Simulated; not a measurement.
## Simulated STM of Rh(311)

Wanted: filled- and empty-state images of Rh(311).

Program: an electronic-structure code. Level of theory: plane-wave DFT, PBE, built-in PAW, in the first sound run; inputs show where later runs differ. Results are calculated unless marked as measured.

## (1) The starting structure

The cell holds 8 atoms: 8 Rh. Its edges and angles: a = 2.687 Å, b = 4.654 Å, c = 25.020 Å, α = 90.0°, β = 90.0°, γ = 106.8°. Vacuum lies along c.

## (2) Relaxing the slab

The structure is relaxed first, because levels and dipoles at a surface follow the positions of the outer atoms.

The input, input.yaml:

```yaml
crystal:
  lattice:
    - [2.68700577, 0.0, 0.0]
    - [-1.34350288, 4.45589497, 0.0]
    - [0.0, 0.0, 25.0202017658]
  atoms:
    - { symbol: Rh, position: [0.81818182, 0.63636364, 0.3397254778] }
    - { symbol: Rh, position: [0.09090909, 0.18181818, 0.3855181984] }
    - { symbol: Rh, position: [0.36363636, 0.72727273, 0.4313109191] }
    - { symbol: Rh, position: [0.63636364, 0.27272727, 0.4771036397] }
    - { symbol: Rh, position: [0.90909091, 0.81818182, 0.5228963603] }
    - { symbol: Rh, position: [0.18181818, 0.36363636, 0.5686890809] }
    - { symbol: Rh, position: [0.45454545, 0.90909091, 0.6144818016] }
    - { symbol: Rh, position: [0.72727273, 0.45454545, 0.6602745222] }
kpoints:
  mp_grid: { grid: [11, 6, 1] }
hamiltonian:
  xc: pbe
scf:
  occupations: { method: fermi_dirac, width: 0.1 }
  convergence: { dr2_threshold: 1.0e-08 }
efield:
  axis: 3
  dipole_correction: true
  ramp_position: 0.97
  ramp_width: 0.06
relax:
  f_tol: 0.015
  max_steps: 90
  constraints: [{ sites: [0, 1] }]
output:
  write_potential: true
  write_density: true
  volumetric_format: npy
```

On the command line:

```
> dft run input.yaml --threads 4 --pin off --max-ram 6144MiB --backend cpu --events-out ev --progress --plain --runs-dir out
```

Numbers of over 12 decimals in the logs are rounded to 6 here.

The program printed:

```text
Warning: crystal.symmetry: narrowed to the stabiliser of the k-point mesh — unitary ops 2 → 1; excluded 1 operation that carries a point of the 11×6×1 mesh (shift [0, 0, 0]) off the mesh (the run samples exactly the mesh kpoints.mp_grid names, as under crystal.symmetry.detect: false, and its converged state has the mesh's symmetry, not the crystal's; ε∞, the Born charges and the force constants of a linear response (`dielectric:` by the response, `phonons.method: dfpt`) are averaged over those of the crystal's operations that the state keeps within a tolerance, where `mesh_tensors`, `unaveraged_element` or `gamma_mean_max_change_ev_ang2` stands beside them; [rest of the remark cut]
Engine: dft, aarch64-unknown-linux-gnu
Pseudopotentials: kind: paw
Pseudopotential: Rh, paw, valence charge 17, recommended cutoff 420 eV (normal), Rh.paw
Functional definition: PBE
  parameter kappa = 0.804
  parameter beta = 0.066725
  exchange = pbe_x(kappa = kappa, mu = beta*pi^2/3)
  correlation = pbe_c(beta = beta)
Crystal: 8 atoms, lattice volume = 299.567 Å³
Basis set: ecut = 420 eV, 5881 PW (Γ), exchange–correlation on 36×64×360 points (8 copies of the dense FFT grid, shifted against one another)
Bands: 82, of which v1, the nominal top of the filled ones, is band 68 counted from 1 (67 counted from 0)
Symmetry: 1 space group operations
k-points: 34 of 66 (time reversal used)
Non-local potential: Rh, projectors of the file, l = 0: 3, l = 1: 2, l = 2: 2, l = 3: 1
PAW form: soft (Blöchl's): semilocal exchange-correlation on the pseudo side does not see the compensation charge
PAW one-centre angular grid: Rh, 590 points (default); XC on 64 Gauss nodes
Initial density: superposition of atomic densities (neutral atoms: chi_scale 0, normalization atom), corrected by the library's trained network
Initial wavefunctions: pseudopotential atomic-orbital guess
Functional: x = pbe(κ = 0.804, μ = 0.219515), c = pbe(β = 0.066725)
SCF iter   1: F=—  HF=-51219.576883 eV  |F-HF|=—  |Δ(HF+E_count)|=         —  Δρ=7.85e-3  dr2=8.96e-1  ethr=1.77e-3  p=-0.000 e·Å  D=-1.94e-14 V/Å  ΔV_dip=0.00 eV  dr2_dipole=1.23e-7  V_vac-E_F(+/−)=4.53/4.53 eV  ⟨swp⟩=8.2  Hψ=12883  notcnv=0  defer=27
efield: sawtooth ramp at fractional position 0.9700 (set: `efield.ramp_position`, or a place that a band, a saddle search or an elastic batch's reference lends), width 0.0600; the density the first Hamiltonian is built on has a dipole p = -0.000 e·Å; the dipole correction subtracts the counter field D = -1.94e-14 V/Å, which shifts the + side's vacuum level by +0.00 eV against the − side's; the planar-averaged density in the ramp window peaks in size at 1.9e-5 e/Å³
preconditioner: auto → LDOS  [metal: Δε(μ)=0.007 eV  Ē_g=5.322 eV  σ=0.100 eV  W_gap=0.02  n_scr=48 (ndim 8)  ℏωp=18.2 eV  f_vac=0.570  D(μ)=13.12/eV (n_scr^D=104)  β→1.0]
SCF iter   2: F=—  HF=-51219.562579 eV  |F-HF|=—  |Δ(HF+E_count)|=   1.43e-2  Δρ=2.66e-3  dr2=1.51e-2  ethr=6.59e-4  p=0.000 e·Å  D=1.52e-5 V/Å  ΔV_dip=-0.00 eV  dr2_dipole=9.94e-7  V_vac-E_F(+/−)=4.74/4.74 eV  ⟨swp⟩=2.1  Hψ=3367  notcnv=0  defer=46
SCF iter   3: F=—  HF=-51219.562918 eV  |F-HF|=—  |Δ(HF+E_count)|=   3.38e-4  Δρ=1.83e-3  dr2=1.43e-2  ethr=1.11e-5  p=-0.000 e·Å  D=-2.20e-6 V/Å  ΔV_dip=0.00 eV  dr2_dipole=2.00e-7  V_vac-E_F(+/−)=4.72/4.72 eV  ⟨swp⟩=3.0  Hψ=6116  notcnv=0  defer=46
SCF iter   4: F=—  HF=-51219.560021 eV  |F-HF|=—  |Δ(HF+E_count)|=   2.90e-3  Δρ=7.24e-4  dr2=1.49e-3  ethr=1.05e-5  p=-0.000 e·Å  D=-3.49e-6 V/Å  ΔV_dip=0.00 eV  dr2_dipole=3.02e-8  V_vac-E_F(+/−)=4.73/4.73 eV  ⟨swp⟩=2.0  Hψ=3916  notcnv=0  defer=46
SCF iter   5: F=—  HF=-51219.559801 eV  |F-HF|=—  |Δ(HF+E_count)|=   2.20e-4  Δρ=1.19e-4  dr2=3.71e-5  ethr=1.09e-6  p=-0.000 e·Å  D=-1.65e-7 V/Å  ΔV_dip=0.00 eV  dr2_dipole=8.56e-9  V_vac-E_F(+/−)=4.73/4.73 eV  ⟨swp⟩=2.2  Hψ=4225  notcnv=0  defer=46
SCF iter   6: F=—  HF=-51219.559793 eV  |F-HF|=—  |Δ(HF+E_count)|=   8.26e-6  Δρ=3.08e-5  dr2=5.97e-6  ethr=2.73e-8  p=0.000 e·Å  D=1.04e-7 V/Å  ΔV_dip=-0.00 eV  dr2_dipole=5.20e-11  V_vac-E_F(+/−)=4.74/4.74 eV  ⟨swp⟩=2.4  Hψ=5062  notcnv=0  defer=46
SCF iter   7: F=—  HF=-51219.559677 eV  |F-HF|=—  |Δ(HF+E_count)|=   1.16e-4  Δρ=1.49e-5  dr2=8.37e-7  ethr=4.39e-9  p=0.000 e·Å  D=2.04e-7 V/Å  ΔV_dip=-0.00 eV  dr2_dipole=4.39e-12  V_vac-E_F(+/−)=4.74/4.74 eV  ⟨swp⟩=2.2  Hψ=4248  notcnv=0  defer=46
SCF iter   8: F=—  HF=-51219.559677 eV  |F-HF|=—  |Δ(HF+E_count)|=   3.62e-8  Δρ=3.67e-6  dr2=7.90e-8  ethr=6.15e-10  p=0.000 e·Å  D=2.10e-7 V/Å  ΔV_dip=-0.00 eV  dr2_dipole=1.31e-11  V_vac-E_F(+/−)=4.74/4.74 eV  ⟨swp⟩=2.8  Hψ=5766  notcnv=0  defer=46
SCF iter   9: F=—  HF=-51219.559677 eV  |F-HF|=—  |Δ(HF+E_count)|=   5.59e-8  Δρ=2.31e-6  dr2=1.96e-8  ethr=7.35e-12  p=0.000 e·Å  D=8.47e-8 V/Å  ΔV_dip=-0.00 eV  dr2_dipole=4.58e-12  V_vac-E_F(+/−)=4.74/4.74 eV  ⟨swp⟩=10.5  Hψ=21202  notcnv=0
SCF iter  10: F=-51219.559677 eV  HF=-51219.559677 eV  |F-HF|=2.10e-8  |Δ(HF+E_count)|=   9.06e-9  Δρ=5.64e-7  dr2=7.87e-10  ethr=7.35e-12  p=0.000 e·Å  D=5.57e-8 V/Å  ΔV_dip=-0.00 eV  dr2_dipole=3.40e-13  V_vac-E_F(+/−)=4.74/4.74 eV  ⟨swp⟩=9.6  Hψ=19175  notcnv=0
SCF 1 converged in 10 iterations: F = -51219.559677 eV  dr2 = 7.87e-10
  greatest PAW one-centre occupation: 1.000 electrons in one spin orbital (limit 2), on the Rh atom at site 5 (counted from 0), in its partial waves of l = 0
relax step   1: F+E_penalty+E_count = -51219.55967675 eV  Δ(F+E_penalty+E_count) = +0.000e0 eV  max|allowed force component| = 6.415e-1 eV/Å  Δτ_max = 0.0000 Å  (10 SCF iters, accepted)
Initial density: handed on by an earlier stage of this run
Initial wavefunctions: those handed on with the density
iter 1 solved again at ethr=4.31e-4 eV; its pass at ethr=3.10e-3 eV (dr2=5.87e-1 eV) is discarded
SCF iter   1: F=—  HF=-51219.633266 eV  |F-HF|=—  |Δ(HF+E_count)|=         —  Δρ=9.09e-3  dr2=5.05e-1  ethr=4.31e-4  p=-0.000 e·Å  D=-1.11e-7 V/Å  ΔV_dip=0.00 eV  dr2_dipole=1.10e-1  V_vac-E_F(+/−)=4.73/4.73 eV  ⟨swp⟩=1.0  Hψ=9065  notcnv=0  defer=50
efield: sawtooth ramp at fractional position 0.9700 (set: `efield.ramp_position`, or a place that a band, a saddle search or an elastic batch's reference lends), width 0.0600; the density the first Hamiltonian is built on has a dipole p = -0.000 e·Å; the dipole correction subtracts the counter field D = -1.11e-7 V/Å, which shifts the + side's vacuum level by +0.00 eV against the − side's; the planar-averaged density in the ramp window peaks in size at 3.9e-6 e/Å³
[...]
SCF iter   5: F=—  HF=-51219.618707 eV  |F-HF|=—  |Δ(HF+E_count)|=   2.83e-6  Δρ=1.97e-5  dr2=1.82e-6  ethr=1.51e-8  p=-0.006 e·Å  D=-3.42e-3 V/Å  ΔV_dip=0.09 eV  dr2_dipole=3.16e-11  V_vac-E_F(+/−)=4.80/4.71 eV  ⟨swp⟩=2.3  Hψ=4540  notcnv=0  defer=50
SCF iter   6: F=—  HF=-51219.618583 eV  |F-HF|=—  |Δ(HF+E_count)|=   1.25e-4  Δρ=6.62e-6  dr2=3.10e-7  ethr=1.34e-9  p=-0.006 e·Å  D=-3.43e-3 V/Å  ΔV_dip=0.09 eV  dr2_dipole=1.51e-8  V_vac-E_F(+/−)=4.80/4.71 eV  ⟨swp⟩=2.1  Hψ=4163  notcnv=0  defer=50
SCF iter   7: F=—  HF=-51219.618583 eV  |F-HF|=—  |Δ(HF+E_count)|=   2.40e-7  Δρ=2.25e-6  dr2=2.31e-8  ethr=2.28e-10  p=-0.006 e·Å  D=-3.44e-3 V/Å  ΔV_dip=0.09 eV  dr2_dipole=9.45e-11  V_vac-E_F(+/−)=4.80/4.71 eV  ⟨swp⟩=2.0  Hψ=3941  notcnv=0  defer=50
SCF iter   8: F=-51219.618583 eV  HF=-51219.618583 eV  |F-HF|=3.16e-8  |Δ(HF+E_count)|=   2.89e-8  Δρ=1.02e-6  dr2=4.04e-9  ethr=7.35e-12  p=-0.006 e·Å  D=-3.44e-3 V/Å  ΔV_dip=0.09 eV  dr2_dipole=5.93e-14  V_vac-E_F(+/−)=4.80/4.71 eV  ⟨swp⟩=10.1  Hψ=20491  notcnv=0
SCF 3 converged in 8 iterations: F = -51219.618583 eV  dr2 = 4.04e-9
relax step   3: F+E_penalty+E_count = -51219.61858306 eV  Δ(F+E_penalty+E_count) = -6.533e-3 eV  max|allowed force component| = 8.356e-2 eV/Å  Δτ_max = 0.0208 Å  (8 SCF iters, accepted)
[...]
relax step   4: F+E_penalty+E_count = -51219.61874272 eV  Δ(F+E_penalty+E_count) = -1.597e-4 eV  max|allowed force component| = 4.825e-2 eV/Å  Δτ_max = 0.0132 Å  (8 SCF iters, accepted)
[...]
relax step   5: F+E_penalty+E_count = -51219.61911931 eV  Δ(F+E_penalty+E_count) = -3.766e-4 eV  max|allowed force component| = 2.187e-2 eV/Å  Δτ_max = 0.0081 Å  (7 SCF iters, accepted)
SCF iter   1: F=—  HF=-51219.619323 eV  |F-HF|=—  |Δ(HF+E_count)|=         —  Δρ=2.39e-4  dr2=4.32e-4  ethr=1.56e-6  p=-0.007 e·Å  D=-4.02e-3 V/Å  ΔV_dip=0.10 eV  dr2_dipole=1.40e-4  V_vac-E_F(+/−)=4.81/4.71 eV  ⟨swp⟩=2.0  Hψ=4833  notcnv=0  defer=50
efield: sawtooth ramp at fractional position 0.9700 (set: `efield.ramp_position`, or a place that a band, a saddle search or an elastic batch's reference lends), width 0.0600; the density the first Hamiltonian is built on has a dipole p = -0.007 e·Å; the dipole correction subtracts the counter field D = -4.02e-3 V/Å, which shifts the + side's vacuum level by +0.10 eV against the − side's; the planar-averaged density in the ramp window peaks in size at 3.1e-6 e/Å³
preconditioner: auto → LDOS  [metal: Δε(μ)=0.004 eV  Ē_g=5.374 eV  σ=0.100 eV  W_gap=0.01  n_scr=48 (ndim 8)  ℏωp=18.2 eV  f_vac=0.572  D(μ)=13.14/eV (n_scr^D=104)  β→1.0]
SCF iter   2: F=—  HF=-51219.619304 eV  |F-HF|=—  |Δ(HF+E_count)|=   1.82e-5  Δρ=9.20e-5  dr2=2.31e-5  ethr=3.18e-7  p=-0.007 e·Å  D=-3.99e-3 V/Å  ΔV_dip=0.10 eV  dr2_dipole=2.00e-6  V_vac-E_F(+/−)=4.81/4.71 eV  ⟨swp⟩=1.5  Hψ=3358  notcnv=0  defer=50
SCF iter   3: F=—  HF=-51219.619290 eV  |F-HF|=—  |Δ(HF+E_count)|=   1.42e-5  Δρ=5.41e-5  dr2=1.28e-5  ethr=1.70e-8  p=-0.007 e·Å  D=-3.96e-3 V/Å  ΔV_dip=0.10 eV  dr2_dipole=2.44e-6  V_vac-E_F(+/−)=4.81/4.71 eV  ⟨swp⟩=3.1  Hψ=5798  notcnv=0  defer=50
SCF iter   4: F=—  HF=-51219.619287 eV  |F-HF|=—  |Δ(HF+E_count)|=   3.12e-6  Δρ=6.70e-6  dr2=4.37e-7  ethr=9.42e-9  p=-0.007 e·Å  D=-3.99e-3 V/Å  ΔV_dip=0.10 eV  dr2_dipole=7.30e-9  V_vac-E_F(+/−)=4.81/4.71 eV  ⟨swp⟩=2.1  Hψ=4093  notcnv=0  defer=50
SCF iter   5: F=—  HF=-51219.619166 eV  |F-HF|=—  |Δ(HF+E_count)|=   1.21e-4  Δρ=2.58e-6  dr2=3.19e-8  ethr=3.22e-10  p=-0.007 e·Å  D=-3.99e-3 V/Å  ΔV_dip=0.10 eV  dr2_dipole=6.17e-10  V_vac-E_F(+/−)=4.81/4.71 eV  ⟨swp⟩=3.1  Hψ=5656  notcnv=0  defer=50
SCF iter   6: F=-51219.619166 eV  HF=-51219.619166 eV  |F-HF|=2.02e-8  |Δ(HF+E_count)|=   1.41e-7  Δρ=7.95e-7  dr2=3.41e-9  ethr=7.35e-12  p=-0.007 e·Å  D=-3.99e-3 V/Å  ΔV_dip=0.10 eV  dr2_dipole=5.11e-12  V_vac-E_F(+/−)=4.81/4.71 eV  ⟨swp⟩=9.6  Hψ=19460  notcnv=0
SCF 6 converged in 6 iterations: F = -51219.619166 eV  dr2 = 3.41e-9
relax step   6: F+E_penalty+E_count = -51219.61916591 eV  Δ(F+E_penalty+E_count) = -4.660e-5 eV  max|allowed force component| = 6.624e-4 eV/Å  Δτ_max = 0.0023 Å  (6 SCF iters, accepted)
NSCF: frozen V_eff on 34 k-points
the band table was solved once a step of the walk had ended and its energy, with any forces and stress, was formed, with the checks that follow a solve (14389 applications of the Hamiltonian). They found nothing against the state; the energy, forces and stress were not computed again (output.eigenvalues in the input reference)
WARN: The input density's exchange-correlation potential varies sharply where the density is thin. Do not read a vacuum level from v_tot or v_xc, or from such a field of the output density. On a cell that repeats whose density bears no net charge and no dipole along the vacuum's axis use v_es (v_loc + v_h of the components); under efield.dipole_correction with no amplitude use v_es + v_field, which holds any external [...]
SCF converged after 6 iterations
Free energy (F): -51219.619166 eV
Harris-Foulkes:  -51219.619166 eV  (|F-HF|=2.02e-8)
Internal energy: -51219.182641 eV  (E = F + TS)
E sigma→0 (E₀):  -51219.400904 eV
Entropy (-TS):   -0.436525 eV (-54.566 meV/atom)
Fermi energy:    5.194949 eV
Dipole field:    D = -0.003990 V/Å  (p = -0.006605 e·Å, saw-weighted, corrected)
Work function:   Φ+ = 4.8120 eV   Φ− = 4.7122 eV
Levels:          The Fermi level and band energies are counted from a zero that moves with the ramp; work functions are not
--- Per-component energies (eV) ---
  E_band       = -2979.461657
  E_kinetic    = 4580.629235
  E_local      = -247063.570087  (includes V_loc(G=0)·N_el)
  E_nonlocal   = 2844.735830
  E_hartree    = 120526.032768
  E_xc         = -1769.057061
  E_vxc        = -2219.953259  (∫ρ·V_xc dr)
  E_paw        = -28698.208684  (= ΣΔE_a)
  E_vpaw       = -2173.379160  (= ΣTr[D̂ρ^β])
  E_aug_tail   = 0.006863  (compensation charges beyond the density's cutoff)
  E_efield     = 0.000013  (sawtooth field / dipole correction)
  E_vefield    = 0.000250  (∫n·V_field dr)
  E_ewald      = 98360.248481
  E_smearing   = -0.436525  (= −TS)
  E_closure    = -0.000000  (closes the sum)
  Σ components = -51219.619166   (vs F -51219.619166, Δ=0.00e0)
--- Forces (eV/Å), atoms counted from 1 ---
  atom   1  Rh     0.00145737    -0.08433494     0.53563108
  atom   2  Rh    -0.00143957     0.08475172    -0.53646933
  atom   3  Rh    -0.00004900    -0.00006398    -0.00066238
  atom   4  Rh    -0.00013550    -0.00031100    -0.00002762
  atom   5  Rh     0.00014696     0.00010765     0.00063260
  atom   6  Rh     0.00000659     0.00003639     0.00017416
  atom   7  Rh     0.00005892     0.00015027     0.00027037
  atom   8  Rh    -0.00004534    -0.00033280     0.00042674
  max |Σ_I F_I| component: 2.44e-5 eV/Å
--- Band table (eV; the first three rows and the last of 34) ---
  k-point 0: bands = [... 64 lower, 4.3599, 4.3748, 4.4291, 4.7477, 5.0334, 5.3046, 5.3294, 5.6332, ... 10 higher]
  k-point 1: bands = [... 64 lower, 4.4251, 4.4605, 4.5312, 4.8788, 4.8813, 5.1237, 5.3299, 5.6333, ... 10 higher]
  k-point 2: bands = [... 64 lower, 4.6688, 4.7662, 4.9528, 4.9816, 5.0858, 5.1417, 5.2565, 5.4556, ... 10 higher]
  k-point 33: bands = [... 64 lower, 5.1548, 5.2260, 5.4858, 5.5177, 5.7291, 5.7893, 6.0332, 6.1678, ... 10 higher]
--- Relaxed structure (6 steps of the walk, 6 accepted, 0 SCFs on fresh bases) ---
  F+E_penalty+E_count = -51219.61916591 eV   max|allowed force component| = 6.624e-4 eV/Å
  atoms:
    - { symbol: Rh, position: [0.81818182, 0.63636364, 0.339725] }
    - { symbol: Rh, position: [0.09090909, 0.181818, 0.385518] }
    - { symbol: Rh, position: [0.364481, 0.728539, 0.430207] }
    - { symbol: Rh, position: [0.636790, 0.272899, 0.477959] }
    - { symbol: Rh, position: [0.908101, 0.815355, 0.522696] }
    - { symbol: Rh, position: [0.178774, 0.357319, 0.568623] }
    - { symbol: Rh, position: [0.455192, 0.908883, 0.618158] }
    - { symbol: Rh, position: [0.727929, 0.455024, 0.657245] }
```

Run time: 2.4 min. Hardware: 4 threads of Arm Neoverse V1, shared host; peak memory 1.1 GiB.

Step by step:

```csv
step,energy less that of the first step (eV),largest force component (eV/Å)
1,0.0000,0.6414
2,-0.0524,0.3319
3,-0.0589,0.0836
4,-0.0591,0.0483
5,-0.0594,0.0219
6,-0.0595,0.0007
```

The atoms that moved most (Å):

```csv
atom,dx,dy,dz,length
Rh7,0.002,-0.001,0.092,0.092
Rh8,0.001,0.002,-0.076,0.076
Rh6,0.000,-0.028,-0.002,0.028
Rh3,0.001,0.006,-0.028,0.028
Rh4,0.001,0.001,0.021,0.021
Rh5,0.001,-0.013,-0.005,0.014
```

This step gave:

- energy at zero smearing: -51219.4009 eV
- work function, upper face: 4.812 eV
- work function, lower face: 4.712 eV
- dipole along the normal: -0.006605 e·Å
- step between the vacuum levels: 0.09983 eV

The relaxation took 6 steps and lowered the energy by 0.059 eV; the largest force on the free atoms ends at 6.6e-4 eV/Å.

The work function of the upper face is 4.81 eV.

(Part 1 of 3 ends here.)

[Logs are printed without paths, hosts, clocks, repeated set-up lines and the standing remarks that a program may print on its own settings, such as how far it seeks lower states.]

[Hosts, paths, dates, database ids (printed as entryN), source tags and the programs' standing remarks are cut or masked in the printed files.]
